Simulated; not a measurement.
# How the conductance of Fe/GaP/Pt changes with thickness, part 3 of 6

How fast does the current through Fe/GaP/Pt fall with each added layer? The lower electrode is Fe bcc(001) sqrt2 x sqrt2, the upper one Pt fcc(001) sqrt2 x sqrt2; the barrier is GaP zinc blende(001) (Ga and Ga faces). In the first transport cell, after relaxation, the nearest pair of electrode and barrier is Fe–Ga at 2.50 Å, at a slant, at the lower face and Pt–Ga at 2.49 Å, at a slant, at the upper one. All share a net of side 4.002 Å, which strains the lower electrode by +0.0 %, the upper one by +0.8 % and the barrier by +2.7 %, against typed lattice constants near PBE's. The first steps treat the bulk electrodes alone.

PBE DFT, plane waves, PAW files (the session's first sound run).

So far. Step 4 (Relaxation): The largest force component on a free atom ends at 0.011 eV/Å. The work functions of the outer faces are 3.95 and 5.62 eV.

## Step 5: The open system: T(E)

This step: PBE DFT, plane waves, PAW files; ballistic transmission by layer matching between semi-infinite leads.

System of this step: Fe/GaP/Pt. The cell holds 55 atoms: 26 Fe, 4 Ga, 3 P and 22 Pt. Its edges and angles: a = 4.002 Å, b = 4.002 Å, c = 62.972 Å, α = 90.0°, β = 90.0°, γ = 90.0°. Regions: left electrode, 26 atoms (26 Fe); barrier, 7 atoms (4 Ga and 3 P); right electrode, 22 atoms (22 Pt). Vacuum lies along c.

The relaxed core is set between ideal electrode layers (this cell holds 7 atomic planes between the electrodes; where that differs from the relaxed slab, whole periods were copied in or cut out without a new relaxation), which the solver continues as semi-infinite leads. A wide energy window on a coarse mesh (8×8) shows where the Fermi level lies against the barrier's bands; the projected density of states shows how far the metals' states reach in.

File input.yaml:

```yaml
crystal:
  lattice:
    - [4.002, 0.0, 0.0]
    - [0.0, 4.002, 0.0]
    - [0.0, 0.0, 62.9720446575]
  atoms:
    - { symbol: Fe, position: [0.0072365, 0.99317917, 0.111160437], spin: 2.4 }
    - { symbol: Fe, position: [0.5072365, 0.49317917, 0.111160437], spin: 2.4 }
    - { symbol: Fe, position: [0.5072365, 0.99317917, 0.1336716832], spin: 2.4 }
    - { symbol: Fe, position: [0.0072365, 0.49317917, 0.1336716832], spin: 2.4 }
    - { symbol: Fe, position: [0.0072365, 0.99317917, 0.1561829294], spin: 2.4 }
    - { symbol: Fe, position: [0.5072365, 0.49317917, 0.1561829294], spin: 2.4 }
    - { symbol: Fe, position: [0.5072365, 0.99317917, 0.1786941757], spin: 2.4 }
    - { symbol: Fe, position: [0.0072365, 0.49317917, 0.1786941757], spin: 2.4 }
    - { symbol: Fe, position: [0.0072365, 0.99317917, 0.2012054219], spin: 2.4 }
    - { symbol: Fe, position: [0.5072365, 0.49317917, 0.2012054219], spin: 2.4 }
    - { symbol: Fe, position: [0.5072365, 0.99317917, 0.2237166681], spin: 2.4 }
    - { symbol: Fe, position: [0.0072365, 0.49317917, 0.2237166681], spin: 2.4 }
    - { symbol: Fe, position: [0.0072365, 0.99317917, 0.2462279144], spin: 2.4 }
    - { symbol: Fe, position: [0.5072365, 0.49317917, 0.2462279144], spin: 2.4 }
    - { symbol: Fe, position: [0.5072365, 0.99317917, 0.2687391606], spin: 2.4 }
    - { symbol: Fe, position: [0.0072365, 0.49317917, 0.2687391606], spin: 2.4 }
    - { symbol: Fe, position: [0.0072365, 0.99317917, 0.2912504068], spin: 2.4 }
    - { symbol: Fe, position: [0.5072365, 0.49317917, 0.2912504068], spin: 2.4 }
    - { symbol: Fe, position: [0.5072365, 0.99317917, 0.3137616531], spin: 2.4 }
    - { symbol: Fe, position: [0.0072365, 0.49317917, 0.3137616531], spin: 2.4 }
    - { symbol: Fe, position: [0.0072365, 0.99317917, 0.3362728993], spin: 2.4 }
    - { symbol: Fe, position: [0.5072365, 0.49317917, 0.3362728993], spin: 2.4 }
    - { symbol: Fe, position: [0.5072365, 0.99317917, 0.3587841456], spin: 2.4 }
    - { symbol: Fe, position: [0.0072365, 0.49317917, 0.3587841456], spin: 2.4 }
    - { symbol: Fe, position: [0.03056286, 0.0238743, 0.3818464784], spin: 2.4 }
    - { symbol: Fe, position: [0.46943714, 0.4761257, 0.3818464784], spin: 2.4 }
    - { symbol: Ga, position: [0.25, 0.75, 0.4147024023] }
    - { symbol: P, position: [0.75, 0.75, 0.436476077] }
    - { symbol: Ga, position: [0.75, 0.25, 0.4580777986] }
    - { symbol: P, position: [0.25, 0.25, 0.4793005473] }
    - { symbol: Ga, position: [0.25, 0.75, 0.5006836879] }
    - { symbol: P, position: [0.75, 0.75, 0.5221891686] }
    - { symbol: Ga, position: [0.75, 0.25, 0.5444153519] }
    - { symbol: Pt, position: [0.00823455, 0.99800351, 0.5765533441] }
    - { symbol: Pt, position: [0.49176545, 0.50199649, 0.5765533441] }
    - { symbol: Pt, position: [0.5, 0.0, 0.6079946124] }
    - { symbol: Pt, position: [0.0, 0.5, 0.6079946124] }
    - { symbol: Pt, position: [0.0, 0.0, 0.639199607] }
    - { symbol: Pt, position: [0.5, 0.5, 0.639199607] }
    - { symbol: Pt, position: [0.5, 0.0, 0.6704046015] }
    - { symbol: Pt, position: [0.0, 0.5, 0.6704046015] }
    - { symbol: Pt, position: [0.0, 0.0, 0.701609596] }
    - { symbol: Pt, position: [0.5, 0.5, 0.701609596] }
    - { symbol: Pt, position: [0.5, 0.0, 0.7328145905] }
    - { symbol: Pt, position: [0.0, 0.5, 0.7328145905] }
    - { symbol: Pt, position: [0.0, 0.0, 0.764019585] }
    - { symbol: Pt, position: [0.5, 0.5, 0.764019585] }
    - { symbol: Pt, position: [0.5, 0.0, 0.7952245795] }
    - { symbol: Pt, position: [0.0, 0.5, 0.7952245795] }
    - { symbol: Pt, position: [0.0, 0.0, 0.826429574] }
    - { symbol: Pt, position: [0.5, 0.5, 0.826429574] }
    - { symbol: Pt, position: [0.5, 0.0, 0.8576345685] }
    - { symbol: Pt, position: [0.0, 0.5, 0.8576345685] }
    - { symbol: Pt, position: [0.0, 0.0, 0.888839563] }
    - { symbol: Pt, position: [0.5, 0.5, 0.888839563] }
magnetization:
  spin_polarized: true
kpoints:
  mp_grid: { grid: [8, 8, 1] }
scf:
  occupations: { method: fermi_dirac, width: 0.1 }
  max_iter: 150
hamiltonian:
  xc: pbe
output:
  transmission:
    kmesh: [8, 8]
    e_range: [-3, 3]
    de: 0.1
    leads: [[10, 12], [43, 45]]
  dos: { projected: true, e_range: [-6, 5], de: 0.05 }
  write_potential: true
  write_density: true
  volumetric_format: npy
  elf: true
```

Started as:

```bash
dft run input.yaml --threads 8 --pin off --max-ram 40960MiB --backend cuda --events-out ev --progress --plain --runs-dir out --max-vram 78GiB
```

Numbers of over 12 decimals in the logs are rounded to 6 here.

Log:

```text
[...]
Crystal: 55 atoms, lattice volume = 1008.561 Å³
Basis set: ecut = 420 eV, 19731 PW (Γ)
Bands: 565, of which v1, the nominal top of the filled ones, is band 440 counted from 1 (439 counted from 0)
Symmetry: 1 space group operations
[...]
k-points: 34 of 64 (time reversal used)
[...]
Starting moments: Σ|m| = 62.4 μB on 26 of 55 sites
[...]
SCF iter   1: F=—  HF=-409400.933472 eV  |F-HF|=—  |Δ(HF+E_count)|=         —  Δρ=6.50e-2 (↑6.05e-2 ↓6.50e-2)  dr2=2.80e4  dr2_m=2.37e0  M=55.951 μB ∫|m|=56.905 μB  β_m=0.30  ethr=3.10e-3  ⟨swp⟩=7.2  Hψ=155839  notcnv=0  defer=1008
[...]
SCF iter   6: F=—  HF=-409394.600285 eV  |F-HF|=—  |Δ(HF+E_count)|=   4.31e-1  Δρ=2.73e-3 (↑2.73e-3 ↓2.46e-3)  dr2=7.49e-1  dr2_m=5.31e-2  M=59.294 μB ∫|m|=62.365 μB  β_m=0.46  ethr=1.19e-4  ⟨swp⟩=2.2  Hψ=59540  notcnv=0  defer=4050
[...]
SCF iter  18: F=—  HF=-409394.665238 eV  |F-HF|=—  |Δ(HF+E_count)|=  4.66e-10  Δρ=1.16e-6 (↑1.16e-6 ↓8.76e-7)  dr2=4.00e-7  dr2_m=3.62e-9  M=59.388 μB ∫|m|=62.620 μB  β_m=0.62  ethr=1.08e-10  ⟨swp⟩=1.1  Hψ=38883  notcnv=0  defer=4048
[...]
SCF 1 converged in 20 iterations: F = -409394.665238 eV  dr2 = 9.30e-8
[...]
SCF converged after 20 iterations
[...]
--- Transmission ---
  basis      : 137 plane waves across, 61 finite elements along
  points     : 34, standing for a mesh of 8 x 8
  on the GPU : 34 up, 34 down of these points
  energies   : 61 from -3.000000 to 3.000000 eV about the Fermi level, 0.100000 eV apart; the leads are filled to 0.000000 eV, and channels, transmission and decay are at 0.000000 eV
  crystal 0  : Fe4, at the sites [10, 12], period 2.8352 Å, over 17.01 Å; its Hamiltonian steps by up to 5.9 meV
    offset         : up to 0.0000 Å between an atom of the period and one for which it stands
    channels       : 3.968750e0 up, 1.843750e0 down
    conductance    : none, the energies end too early or step too widely for 300 K: set another output.transmission.e_range or a lower de, or, where they end at an eighth of basis.ecutwfc, a higher one
    slowest decay  : 0.0730 /Å at (0.5000, 0.2500)
  crystal 1  : Pt2, at the sites [43, 45], period 1.9650 Å, over 19.65 Å; its Hamiltonian steps by up to 4.3 meV
[...]
channels       : 4.328125e0 up, 4.328125e0 down
[...]
slowest decay  : 0.0413 /Å at (0.3750, 0.5000)
  junction   : crystal 0 to crystal 1, 16.21 to 45.86 Å
    transmission   : 7.929629e-2 up, 5.467981e-2 down
[...]
```

Elapsed: 2.8 min, on 1 × NVIDIA GB200 with 8 threads of Arm Neoverse V2, shared host; peak memory 15 GiB; 18 min of CPU time.

The column dr2 measures how far the density is from self-consistency, as an energy; F and HF (Harris–Foulkes) agree once it is small.

This step gave:

- free energy: -409394.6652 eV
- Fermi energy: 13.08 eV
- total moment: 59.39 μB
- absolute moment: 62.62 μB
- level to which the leads are filled: 0 eV from the Fermi level
- transmission at the Fermi level, spin up: 0.07930
- transmission at the Fermi level, spin down: 0.05468
- potential step in the lower lead: 5.9 meV
- potential step in the upper lead: 4.3 meV

Each spin. Transmission, zone mean against energy, zero at the Fermi level:

| energy (eV) | transmission, up | transmission, down |
| --- | --- | --- |
| -3.00 | 0.414 | 0.545 |
| -2.90 | 0.471 | 0.514 |
| -2.80 | 0.372 | 0.464 |
| -2.70 | 0.522 | 0.488 |
| -2.60 | 0.521 | 0.401 |
| -2.40 | 0.448 | 0.255 |
| -2.20 | 0.378 | 0.266 |
| -2.00 | 0.310 | 0.240 |
| -1.80 | 0.303 | 0.283 |
| -1.60 | 0.255 | 0.322 |
| -1.40 | 0.343 | 0.278 |
| -1.30 | 0.230 | 0.258 |
| -1.10 | 0.188 | 0.226 |
| -0.90 | 0.167 | 0.276 |
| -0.70 | 0.130 | 0.207 |
| -0.50 | 0.113 | 0.164 |
| -0.30 | 0.101 | 0.0736 |
| -0.10 | 0.0722 | 0.0585 |
| 0.00 | 0.0793 | 0.0547 |
| 0.10 | 0.0707 | 0.0356 |
| 0.30 | 0.0928 | 0.0361 |
| 0.50 | 0.105 | 0.0564 |
| 0.70 | 0.119 | 0.126 |
| 0.90 | 0.162 | 0.197 |
| 1.10 | 0.231 | 0.124 |
| 1.30 | 0.301 | 0.149 |
| 1.60 | 0.377 | 0.267 |
| 1.80 | 0.492 | 0.363 |
| 2.00 | 0.456 | 0.507 |
| 2.20 | 0.508 | 0.516 |
| 2.40 | 0.621 | 0.514 |
| 2.50 | 0.631 | 0.547 |
| 2.60 | 0.623 | 0.625 |
| 2.80 | 0.555 | 0.519 |
| 3.00 | 0.580 | 0.537 |

Each spin. Table of open channels, zone mean by energy, zero at the Fermi level:

| energy (eV) | lower lead, up | upper lead, up | lower lead, down | upper lead, down |
| --- | --- | --- | --- | --- |
| -3.000 | 3.86 | 4.12 | 2.52 | 4.12 |
| -2.500 | 5.80 | 3.72 | 2.11 | 3.72 |
| -2.000 | 3.03 | 4.09 | 1.36 | 4.09 |
| -1.500 | 3.53 | 4.20 | 4.23 | 4.20 |
| -1.000 | 5.62 | 3.75 | 5.48 | 3.75 |
| -0.500 | 4.72 | 4.06 | 3.11 | 4.06 |
| 0.000 | 3.97 | 4.33 | 1.84 | 4.33 |
| 0.500 | 2.17 | 1.86 | 2.41 | 1.86 |
| 1.000 | 2.17 | 1.83 | 4.81 | 1.83 |
| 1.500 | 2.48 | 1.83 | 4.94 | 1.83 |
| 2.000 | 2.36 | 2.17 | 4.38 | 2.17 |
| 2.500 | 2.48 | 2.03 | 2.33 | 2.03 |
| 3.000 | 2.48 | 2.09 | 2.23 | 2.09 |

Transmission over k1 and k2. At 0.0000 eV from the Fermi level, spin up.

Values, 8 rows by 8 columns:
```
0.000 0.015 0.007 0.064 0.303 0.057 0.007 0.015
0.003 0.004 0.005 0.038 0.078 0.049 0.011 0.006
0.043 0.042 0.047 0.020 0.603 0.011 0.045 0.029
0.220 0.163 0.090 0.019 0.701 0.019 0.090 0.163
0.043 0.029 0.045 0.011 0.603 0.020 0.047 0.042
0.003 0.006 0.011 0.049 0.078 0.038 0.005 0.004
0.000 0.015 0.007 0.057 0.303 0.064 0.007 0.015
0.001 0.000 0.012 0.089 0.398 0.089 0.012 0.000
```
Columns: k1 (b1) from -0.5 to 0.375; rows upwards: k2 (b2) from -0.5 to 0.375.

Transmission over k1 and k2. At 0.0000 eV from the Fermi level, spin dn.

Values, 8 rows by 8 columns:
```
0.000 0.001 0.001 0.041 0.454 0.150 0.005 0.002
0.000 0.005 0.008 0.035 0.133 0.095 0.013 0.007
0.000 0.008 0.292 0.011 0.026 0.028 0.011 0.000
0.000 0.051 0.042 0.133 0.347 0.133 0.042 0.051
0.000 0.000 0.011 0.028 0.026 0.011 0.292 0.008
0.000 0.007 0.013 0.095 0.133 0.035 0.008 0.005
0.000 0.002 0.005 0.150 0.454 0.041 0.001 0.001
0.041 0.000 0.000 0.000 0.000 0.000 0.000 0.000
```
Columns: k1 (b1) from -0.5 to 0.375; rows upwards: k2 (b2) from -0.5 to 0.375.

Projected DOS an atom over height of the atomic layer and energy from the Fermi level. Layers: Fe2 Fe2 Fe2 Fe2 Fe2 Fe2 Fe2 Fe2 Fe2 Fe2 Fe2 Fe2 Fe2 Ga P Ga P Ga P Ga Pt2 Pt2 Pt2 Pt2 Pt2 Pt2 Pt2 Pt2 Pt2 Pt2 Pt2; projections on atoms miss part of the total, and the computed bands can run out at the top of the range; a column is the mean of 2 neighbouring layers, the last of those left over.

Ten even steps from '0' (0.06 states/eV) to '9' (2.90 states/eV), each cell a mean:
```
0000000111000000
0000001221000000
0000001111000000
0000001111000000
0000001111000000
2322231111000000
5666663111000000
5444442000000000
2222223000100001
3222211000233343
3333342000566666
6899983000533448
8999994001544448
6444444111545547
5433344222544437
6565553222544445
4555553221777776
3222222111455553
3333331000445554
1221110000433342
0000000000433353
0000000000354551
```
Columns: height of the atomic layer (Å) from 7.71 to 56.0 (not evenly spaced); rows upwards: energy from the Fermi level (eV) from -6 to 5.

At the Fermi level the transmission is 0.079 (up) and 0.055 (down), as a zone mean for one spin on this coarse mesh. At the Fermi level the layers of this cell's barrier hold from 0.058 to 0.31 states an eV and atom: none is empty there, through tails of the electrodes' states or through bands of its own. In the worse lead the potential repeats within 5.9 meV, which the program lets pass.

(Continued in part 4 of 6.)

[Logs are printed without paths, hosts, clocks, repeated set-up lines and the standing remarks that a program may print on its own settings, such as how far it seeks lower states.]

[Hosts, paths, dates, database ids (printed as entryN), source tags and the programs' standing remarks are cut or masked in the printed files.]
